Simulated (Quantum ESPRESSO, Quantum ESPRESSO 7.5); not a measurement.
# puckered SnS, 1 layer, stepped through strain along the first axis

Wanted: a table for puckered SnS, 1 layer against strain along the first axis, and what can be fitted to it.

Method: plane-wave DFT, PBE, GBRV ultrasoft pseudopotentials, in Quantum ESPRESSO 7.5.

Report form: the programs' logs are mostly left out.

### Step 1. Set-up

The cell holds 4 atoms: 2 Sn and 2 S. Its edges and angles: a = 4.300 Å, b = 4.080 Å, c = 17.638 Å, α = 90.0°, β = 90.0°, γ = 90.0°. It derives from SnS. Vacuum lies along c.

Set-up: Cell and atoms are first relaxed; each strained cell is then held, the other axis too, and the atoms relax in it. A periodic run with 15 Å of vacuum in the starting cell gives the vacuum levels, and bands follow along a path.

Members -2, -1, 0, 1 and 2 took the same steps and show in the table alone.

### Step 2. Relaxing cell and ions of the reference

What the set-up leaves free in this member is relaxed.

Input file ref.relax.in:

```
&control
  prefix = 'ref.relax'
  outdir = './out'
  pseudo_dir = './pseudo'
  nstep = 80
  forc_conv_thr = 0.0004
  calculation = 'vc-relax'
  etot_conv_thr = 1e-06
/
&system
  ibrav = 0
  nat = 4
  ntyp = 2
  ecutwfc = 50
  ecutrho = 250
  occupations = 'smearing'
  smearing = 'fd'
  degauss = 0.004
/
&electrons
  conv_thr = 1e-09
  mixing_beta = 0.4
  electron_maxstep = 120
  mixing_mode = 'plain'
/
&ions
/
&cell
  cell_dofree = '2Dxy'
  press_conv_thr = 0.3
/
ATOMIC_SPECIES
  Sn  118.7100  sn_pbe_v1.4.uspp.F.UPF
  S   32.0600  s_pbe_v1.4.uspp.F.UPF
CELL_PARAMETERS angstrom
  4.30000000000000 0.00000000000000 0.00000000000000
  0.00000000000000 4.08000000000000 0.00000000000000
  0.00000000000000 0.00000000000000 17.63760000000000
ATOMIC_POSITIONS crystal
  Sn  0.060000000000 0.000000000000 0.425227922166
  S   0.440000000000 0.500000000000 0.430897627795
  S   0.940000000000 0.000000000000 0.569102372205
  Sn  0.560000000000 0.500000000000 0.574772077834
K_POINTS automatic
  8 8 1 0 0 0
```

Started as:

```console
$ OMP_NUM_THREADS=1 mpirun -n 4 pw.x -nk 4 -in ref.relax.in > ref.relax.out
```

Elapsed: 22 min, on 4 MPI ranks of Arm Neoverse V1, shared host; peak memory 1 GiB; 88 min of CPU time.

The steps of the relaxation (22 of 23):

```
step  energy less that of the first step (eV)  largest force (eV/Å)  volume (Å³)
   1                                   0.0000                0.8234       309.43
   2                                  -0.0456                0.6581       310.42
   3                                  -0.0832                0.4937       311.33
   4                                  -0.1194                0.2734       312.43
   5                                  -0.1380                0.1487       313.24
   6                                  -0.1414                0.1334       312.97
   7                                  -0.1467                0.1063       311.91
   8                                  -0.1541                0.0685       309.57
   9                                  -0.1607                0.0839       305.74
  10                                  -0.1632                0.1024       303.66
  11                                  -0.1659                0.1079       301.61
  13                                  -0.1682                0.0524       300.57
  14                                  -0.1687                0.0291       300.52
  15                                  -0.1690                0.0375       300.39
  16                                  -0.1693                0.0387       300.19
  17                                  -0.1696                0.0340       299.94
  18                                  -0.1700                0.0326       299.79
  19                                  -0.1704                0.0187       299.83
  20                                  -0.1705                0.0081       300.04
  21                                  -0.1706                0.0071       300.19
  22                                  -0.1706                0.0063       300.23
  23                                  -0.1479                0.0064       300.23
```

```
cell as run  before  after  change
      a (Å)   4.300  4.206  -2.2 %
      b (Å)   4.080  4.047  -0.8 %
```

The atoms that moved most (Å, along periodic axes as changes of fractional coordinates times the final cell, across vacuum about the mean position):

```
atom      dx     dy      dz  length
 Sn1  -0.117  0.000  -0.134   0.178
 Sn4  -0.117  0.000   0.134   0.178
  S2   0.117  0.000   0.094   0.150
  S3   0.117  0.000  -0.094   0.150
```

The relaxed structure:

```xyz
4
Lattice="4.2064 0.0000 0.0000 0.0000 4.0467 0.0000 0.0000 0.0000 17.6376" Properties=species:S:1:pos:R:3
Sn    0.1355    0.0000    7.3658
S     1.9676    2.0234    7.6937
S     4.0708    0.0000    9.9439
Sn    2.2387    2.0234   10.2718
```

 The last row is no step: it is a fresh SCF in the final cell with a new plane-wave basis, +23 meV from the row before, a sign that the cell is biased by the basis (Pulay stress).

Numbers from this step:

```
free energy  : -4990.6356 eV
Fermi energy : 0.2622 eV
```

### Step 3. Relaxation with pw.x, -4 %

Input file m0.relax.in:

```
&control
  prefix = 'm0.relax'
  outdir = './out'
  pseudo_dir = './pseudo'
  nstep = 40
  forc_conv_thr = 0.0003
  calculation = 'relax'
  tstress = .true.
/
&system
  ibrav = 0
  nat = 4
  ntyp = 2
  ecutwfc = 50
  ecutrho = 250
  occupations = 'smearing'
  smearing = 'fd'
  degauss = 0.002
/
&electrons
  conv_thr = 1e-09
  mixing_beta = 0.4
  electron_maxstep = 120
  mixing_mode = 'plain'
/
&ions
/
ATOMIC_SPECIES
  Sn  118.7100  sn_pbe_v1.4.uspp.F.UPF
  S   32.0600  s_pbe_v1.4.uspp.F.UPF
CELL_PARAMETERS angstrom
  4.03811104224000 0.00000000000000 0.00000000000000
  0.00000000000000 4.04674620600000 0.00000000000000
  0.00000000000000 0.00000000000000 17.63760000000000
ATOMIC_POSITIONS crystal
  Sn  0.032223951400 0.000000000000 0.417620261500
  S   0.467776048600 0.500000000000 0.436210213000
  S   0.967776048600 0.000000000000 0.563789787000
  Sn  0.532223951400 0.500000000000 0.582379738500
K_POINTS automatic
  8 8 1 0 0 0
```

Started as:

```console
$ OMP_NUM_THREADS=1 mpirun -n 4 pw.x -nk 4 -in m0.relax.in > m0.relax.out
```

The job ended after 11 min (4 MPI ranks; peak memory 0.94 GiB; 44 min of CPU time).

Relaxation path:

```csv
step,energy less that of the first step (eV),largest force (eV/Å)
1,0.0000,0.2597
2,-0.0039,0.2273
3,-0.0078,0.1955
4,-0.0127,0.1520
5,-0.0184,0.1116
6,-0.0236,0.0969
7,-0.0258,0.0879
8,-0.0267,0.0715
9,-0.0275,0.0527
10,-0.0279,0.0255
11,-0.0279,0.0100
12,-0.0280,0.0061
```

The atoms that moved most (Å):

| atom | dx | dy | dz | length |
| --- | --- | --- | --- | --- |
| Sn1 | -0.073 | 0.000 | -0.044 | 0.085 |
| Sn4 | -0.073 | 0.000 | 0.044 | 0.085 |
| S2 | 0.073 | 0.000 | 0.035 | 0.081 |
| S3 | 0.073 | 0.000 | -0.035 | 0.081 |

The relaxation lowers the energy by 7 meV an atom.

This step gave:

```
free energy  : -4990.5898 eV
Fermi energy : 0.5077 eV
```

### Step 4. Ground state, -4 %

The self-consistent run of this member.

Input file m0.scf.in:

```
&control
  prefix = 'm0.scf'
  outdir = './out'
  pseudo_dir = './pseudo'
  calculation = 'scf'
  tprnfor = .true.
/
&system
  ibrav = 0
  nat = 4
  ntyp = 2
  ecutwfc = 40
  ecutrho = 200
  occupations = 'smearing'
  smearing = 'fd'
  degauss = 0.002
  nbnd = 24
/
&electrons
  conv_thr = 1e-09
  mixing_beta = 0.4
  electron_maxstep = 120
  mixing_mode = 'plain'
/
ATOMIC_SPECIES
  Sn  118.7100  sn_pbe_v1.4.uspp.F.UPF
  S   32.0600  s_pbe_v1.4.uspp.F.UPF
CELL_PARAMETERS angstrom
  4.03811104224000 0.00000000000000 0.00000000000000
  0.00000000000000 4.04674620600000 0.00000000000000
  0.00000000000000 0.00000000000000 17.63760000000000
ATOMIC_POSITIONS crystal
  Sn  0.014247588500 0.000000000000 0.415143336000
  S   0.485752411500 0.500000000000 0.438189949700
  S   0.985752411500 0.000000000000 0.561810050300
  Sn  0.514247588500 0.500000000000 0.584856664000
K_POINTS automatic
  8 8 1 0 0 0
```

Started as:

```console
$ OMP_NUM_THREADS=1 mpirun -n 4 pw.x -nk 4 -in m0.scf.in > m0.scf.out
```

The job ended after 41 s (4 MPI ranks; peak memory 0.71 GiB; 2.7 min of CPU time).

This step gave:

| Item | Value |
| --- | --- |
| free energy | -4990.4175 eV |
| Fermi energy | 0.4175 eV |
| valence top, on the run's zero | -0.2207 eV |
| conduction bottom, on the run's zero | 1.077 eV |
| gap by band count | 1.298 eV |

### Step 5. Potential by pp.x, -4 %

plot_num = 11 writes the bare and Hartree potential, from which vacuum levels or, in a crystal, the mean potential are read.

Input file m0.pot.in:

```
&inputpp
  prefix = 'm0.scf'
  outdir = './out'
  filplot = 'm0.pot.dat'
  plot_num = 11
/
```

Started as:

```console
$ OMP_NUM_THREADS=1 mpirun -n 4 pp.x -in m0.pot.in > m0.pot.out
```

It took 1.1 s on 4 MPI ranks; peak memory 0.11 GiB.

Numbers from this step:

* slope of the potential above: 1.60e-4 eV/Å
* upper vacuum line continued to the top atoms, over the valence top: 4.427 eV
* slope of the potential below: -1.11e-4 eV/Å
* lower vacuum line continued to the bottom atoms, over the valence top: 4.427 eV
* vacuum level at the upper face over the valence top of the mesh: 4.428 eV
* vacuum level at the lower face over the valence top of the mesh: 4.428 eV

Electrostatic potential energy of an electron; zero at the highest filled level of the SCF mesh. The potential energy, planar mean by z:

z (Å), potential energy, planar mean (eV) and a bar from the least value:
```
      0.0        4.4 ##############################
      0.5        4.4 ##############################
      1.0        4.4 ##############################
      1.5        4.4 ##############################
      2.0        4.4 ##############################
      2.5        4.4 ##############################
      3.0        4.4 ##############################
      3.5        4.4 ##############################
      4.0        4.4 ##############################
      4.5        4.4 ##############################
      5.0        4.4 ##############################
      5.5        4.1 ##############################
      6.0        3.3 ############################
      6.5        0.0 #######################
      7.0       -7.9 ###########
      7.5      -15.0 
      8.0       -9.3 #########
      8.5        0.6 ########################
      9.0        1.7 ##########################
      9.5       -6.0 ##############
     10.0      -14.8 
     10.5      -10.3 #######
     11.0       -1.9 ####################
     11.5        2.8 ############################
     12.0        4.0 #############################
     12.5        4.3 ##############################
     13.0        4.4 ##############################
     13.5        4.4 ##############################
     14.0        4.4 ##############################
     14.5        4.4 ##############################
     15.0        4.4 ##############################
     15.5        4.4 ##############################
     16.0        4.4 ##############################
     16.5        4.4 ##############################
     17.0        4.4 ##############################
     17.5        4.4 ##############################
```

### Step 6. Band structure, -4 %

Bands along a path place the edges.

m0.bands.in is the input of step 4 with these lines changed:

```diff
@@ -1,7 +1,6 @@
 &control
-  prefix = 'm0.scf'
+  prefix = 'm0.bands'
   outdir = './out'
   pseudo_dir = './pseudo'
-  calculation = 'scf'
-  tprnfor = .true.
+  calculation = 'bands'
 /
@@ -16,6 +15,6 @@
   degauss = 0.002
-  nbnd = 24
+  nbnd = 26
 /
 &electrons
-  conv_thr = 1e-09
+  conv_thr = 1e-07
   mixing_beta = 0.4
@@ -36,3 +35,8 @@
   Sn  0.514247588500 0.500000000000 0.584856664000
-K_POINTS automatic
-  8 8 1 0 0 0
+K_POINTS crystal_b
+5
+  0.0000000000 0.0000000000 0.0000000000 12
+  0.5000000000 0.0000000000 0.0000000000 12
+  0.5000000000 0.5000000000 0.0000000000 12
+  0.0000000000 0.5000000000 0.0000000000 12
+  0.0000000000 0.0000000000 0.0000000000 1
```

Started as:

```console
$ cp -r out/m0.scf.save out/m0.bands.save
$ cp out/m0.scf.xml out/m0.bands.xml
$ OMP_NUM_THREADS=1 mpirun -n 4 pw.x -nk 4 -in m0.bands.in > m0.bands.out
```

Wall time 57 s (4 MPI ranks); peak memory 0.41 GiB; 3.8 min of CPU time.

Band numbers count within the set of bands kept for display. Electronic bands along the path, in eV, zero at the highest filled level of the SCF mesh; v1 is the highest filled band, c1 the lowest empty one:

| point | v4 | v3 | v2 | v1 | c1 | c2 | c3 | c4 |
| --- | --- | --- | --- | --- | --- | --- | --- | --- |
| Γ | -3.24 | -1.88 | -1.81 | -0.04 | 1.30 | 3.49 | 3.86 | 4.68 |
| halfway | -2.58 | -1.63 | -0.55 | -0.54 | 1.92 | 2.39 | 3.24 | 3.86 |
| X | -1.82 | -1.82 | -0.43 | -0.43 | 1.88 | 1.88 | 2.65 | 2.65 |
| halfway | -2.26 | -2.26 | -1.57 | -1.57 | 2.61 | 2.61 | 3.90 | 3.90 |
| S | -3.47 | -3.47 | -1.76 | -1.76 | 3.75 | 3.75 | 4.41 | 4.41 |
| halfway | -2.27 | -2.27 | -1.57 | -1.57 | 2.61 | 2.61 | 3.94 | 3.94 |
| Y | -1.77 | -1.77 | -0.42 | -0.42 | 1.94 | 1.94 | 2.69 | 2.69 |
| halfway | -2.60 | -1.57 | -0.57 | -0.53 | 1.92 | 2.43 | 3.27 | 3.92 |
| Γ | -3.24 | -1.88 | -1.81 | -0.04 | 1.30 | 3.49 | 3.86 | 4.68 |

Along this path the valence top lies near X and the conduction bottom at Γ.

### Step 7. Relaxation with pw.x, -3 %

Input file m1.relax.in:

```
&control
  prefix = 'm1.relax'
  outdir = './out'
  pseudo_dir = './pseudo'
  nstep = 40
  forc_conv_thr = 0.0003
  calculation = 'relax'
  tstress = .true.
/
&system
  ibrav = 0
  nat = 4
  ntyp = 2
  ecutwfc = 50
  ecutrho = 250
  occupations = 'smearing'
  smearing = 'fd'
  degauss = 0.002
/
&electrons
  conv_thr = 1e-09
  mixing_beta = 0.4
  electron_maxstep = 120
  mixing_mode = 'plain'
/
&ions
/
ATOMIC_SPECIES
  Sn  118.7100  sn_pbe_v1.4.uspp.F.UPF
  S   32.0600  s_pbe_v1.4.uspp.F.UPF
CELL_PARAMETERS angstrom
  4.08017469893000 0.00000000000000 0.00000000000000
  0.00000000000000 4.04674620600000 0.00000000000000
  0.00000000000000 0.00000000000000 17.63760000000000
ATOMIC_POSITIONS crystal
  Sn  0.032223951400 0.000000000000 0.417620261500
  S   0.467776048600 0.500000000000 0.436210213000
  S   0.967776048600 0.000000000000 0.563789787000
  Sn  0.532223951400 0.500000000000 0.582379738500
K_POINTS automatic
  8 8 1 0 0 0
```

Started as:

```console
$ OMP_NUM_THREADS=1 mpirun -n 4 pw.x -nk 4 -in m1.relax.in > m1.relax.out
```

It took 10 min on 4 MPI ranks; peak memory 0.95 GiB; 40 min of CPU time.

The steps of the relaxation:

```csv
step,energy less that of the first step (eV),largest force (eV/Å)
1,0.0000,0.1940
2,-0.0022,0.1695
3,-0.0044,0.1472
4,-0.0072,0.1152
5,-0.0105,0.0845
6,-0.0134,0.0702
7,-0.0146,0.0612
8,-0.0150,0.0528
9,-0.0154,0.0367
10,-0.0156,0.0154
11,-0.0156,0.0056
```

The atoms that moved most (Å):

| atom | dx | dy | dz | length |
| --- | --- | --- | --- | --- |
| Sn4 | -0.052 | 0.000 | 0.029 | 0.060 |
| Sn1 | -0.052 | 0.000 | -0.029 | 0.060 |
| S3 | 0.052 | 0.000 | -0.022 | 0.056 |
| S2 | 0.052 | 0.000 | 0.022 | 0.056 |

The relaxation lowers the energy by 4 meV an atom.

Read from the output:

* free energy: -4990.6052 eV
* Fermi energy: 0.4595 eV

### Step 8. SCF with pw.x, -3 %

Input file m1.scf.in:

```
&control
  prefix = 'm1.scf'
  outdir = './out'
  pseudo_dir = './pseudo'
  calculation = 'scf'
  tprnfor = .true.
/
&system
  ibrav = 0
  nat = 4
  ntyp = 2
  ecutwfc = 40
  ecutrho = 200
  occupations = 'smearing'
  smearing = 'fd'
  degauss = 0.002
  nbnd = 24
/
&electrons
  conv_thr = 1e-09
  mixing_beta = 0.4
  electron_maxstep = 120
  mixing_mode = 'plain'
/
ATOMIC_SPECIES
  Sn  118.7100  sn_pbe_v1.4.uspp.F.UPF
  S   32.0600  s_pbe_v1.4.uspp.F.UPF
CELL_PARAMETERS angstrom
  4.08017469893000 0.00000000000000 0.00000000000000
  0.00000000000000 4.04674620600000 0.00000000000000
  0.00000000000000 0.00000000000000 17.63760000000000
ATOMIC_POSITIONS crystal
  Sn  0.019482382700 0.000000000000 0.415958849600
  S   0.480517617300 0.500000000000 0.437459374500
  S   0.980517617300 0.000000000000 0.562540625500
  Sn  0.519482382700 0.500000000000 0.584041150400
K_POINTS automatic
  8 8 1 0 0 0
```

Started as:

```console
$ OMP_NUM_THREADS=1 mpirun -n 4 pw.x -nk 4 -in m1.scf.in > m1.scf.out
```

Run time: 39 s. Hardware: 4 MPI ranks; peak memory 0.72 GiB.

Numbers from this step:

| Item | Value |
| --- | --- |
| free energy | -4990.4329 eV |
| Fermi energy | 0.5068 eV |
| valence top, on the run's zero | -0.2725 eV |
| conduction bottom, on the run's zero | 1.067 eV |
| gap by band count | 1.340 eV |

### Step 9. Relaxing the ions, 3 %

Input file m7.relax.in:

```
&control
  prefix = 'm7.relax'
  outdir = './out'
  pseudo_dir = './pseudo'
  nstep = 40
  forc_conv_thr = 0.0003
  calculation = 'relax'
  tstress = .true.
/
&system
  ibrav = 0
  nat = 4
  ntyp = 2
  ecutwfc = 50
  ecutrho = 250
  occupations = 'smearing'
  smearing = 'fd'
  degauss = 0.002
/
&electrons
  conv_thr = 1e-09
  mixing_beta = 0.4
  electron_maxstep = 120
  mixing_mode = 'plain'
/
&ions
/
ATOMIC_SPECIES
  Sn  118.7100  sn_pbe_v1.4.uspp.F.UPF
  S   32.0600  s_pbe_v1.4.uspp.F.UPF
CELL_PARAMETERS angstrom
  4.33255663907000 0.00000000000000 0.00000000000000
  0.00000000000000 4.04674620600000 0.00000000000000
  0.00000000000000 0.00000000000000 17.63760000000000
ATOMIC_POSITIONS crystal
  Sn  0.032223951400 0.000000000000 0.417620261500
  S   0.467776048600 0.500000000000 0.436210213000
  S   0.967776048600 0.000000000000 0.563789787000
  Sn  0.532223951400 0.500000000000 0.582379738500
K_POINTS automatic
  8 8 1 0 0 0
```

Started as:

```console
$ OMP_NUM_THREADS=1 mpirun -n 4 pw.x -nk 4 -in m7.relax.in > m7.relax.out
```

It took 9.4 min on 4 MPI ranks; peak memory 1 GiB.

Step by step:

```csv
step,energy less that of the first step (eV),largest force (eV/Å)
1,0.0000,0.1851
2,-0.0020,0.1659
3,-0.0040,0.1461
4,-0.0067,0.1175
5,-0.0099,0.0879
6,-0.0127,0.0621
7,-0.0132,0.0526
8,-0.0134,0.0436
9,-0.0136,0.0232
10,-0.0137,0.0031
```

The atoms that moved most (Å):

```
atom      dx     dy      dz  length
 Sn4   0.038  0.000  -0.022   0.044
 Sn1   0.038  0.000   0.022   0.044
  S2  -0.038  0.000  -0.014   0.040
  S3  -0.038  0.000   0.014   0.040
```

The relaxed structure:

```cif
data_structure
_symmetry_space_group_name_H-M 'P 1'
_symmetry_Int_Tables_number 1
_cell_length_a 4.3326
_cell_length_b 4.0467
_cell_length_c 17.6376
_cell_angle_alpha 90.000
_cell_angle_beta 90.000
_cell_angle_gamma 90.000
_cell_volume 309.24
loop_
_atom_site_label
_atom_site_type_symbol
_atom_site_fract_x
_atom_site_fract_y
_atom_site_fract_z
_atom_site_occupancy
Sn1 Sn 0.04091 0.00000 0.41889 1
S2 S 0.45909 0.50000 0.43542 1
S3 S 0.95909 0.00000 0.56458 1
Sn4 Sn 0.54091 0.50000 0.58111 1
```

The relaxation lowers the energy by 3 meV an atom.

Read from the output:

| Item | Value |
| --- | --- |
| free energy | -4990.6458 eV |
| Fermi energy | 0.007 eV |

(Part 1 of 2 ends here.)

[Logs are printed without paths, hosts, clocks, repeated set-up lines and the standing remarks that a program may print on its own settings, such as how far it seeks lower states.]

[Hosts, paths, dates, database ids (printed as entryN), source tags and the programs' standing remarks are cut or masked in the printed files.]

[Maps of the electrostatic potential energy from the unnamed code leave out the sawtooth potential of an applied field or a dipole correction, so their vacuum need not be flat; planar profiles and work functions include it.]
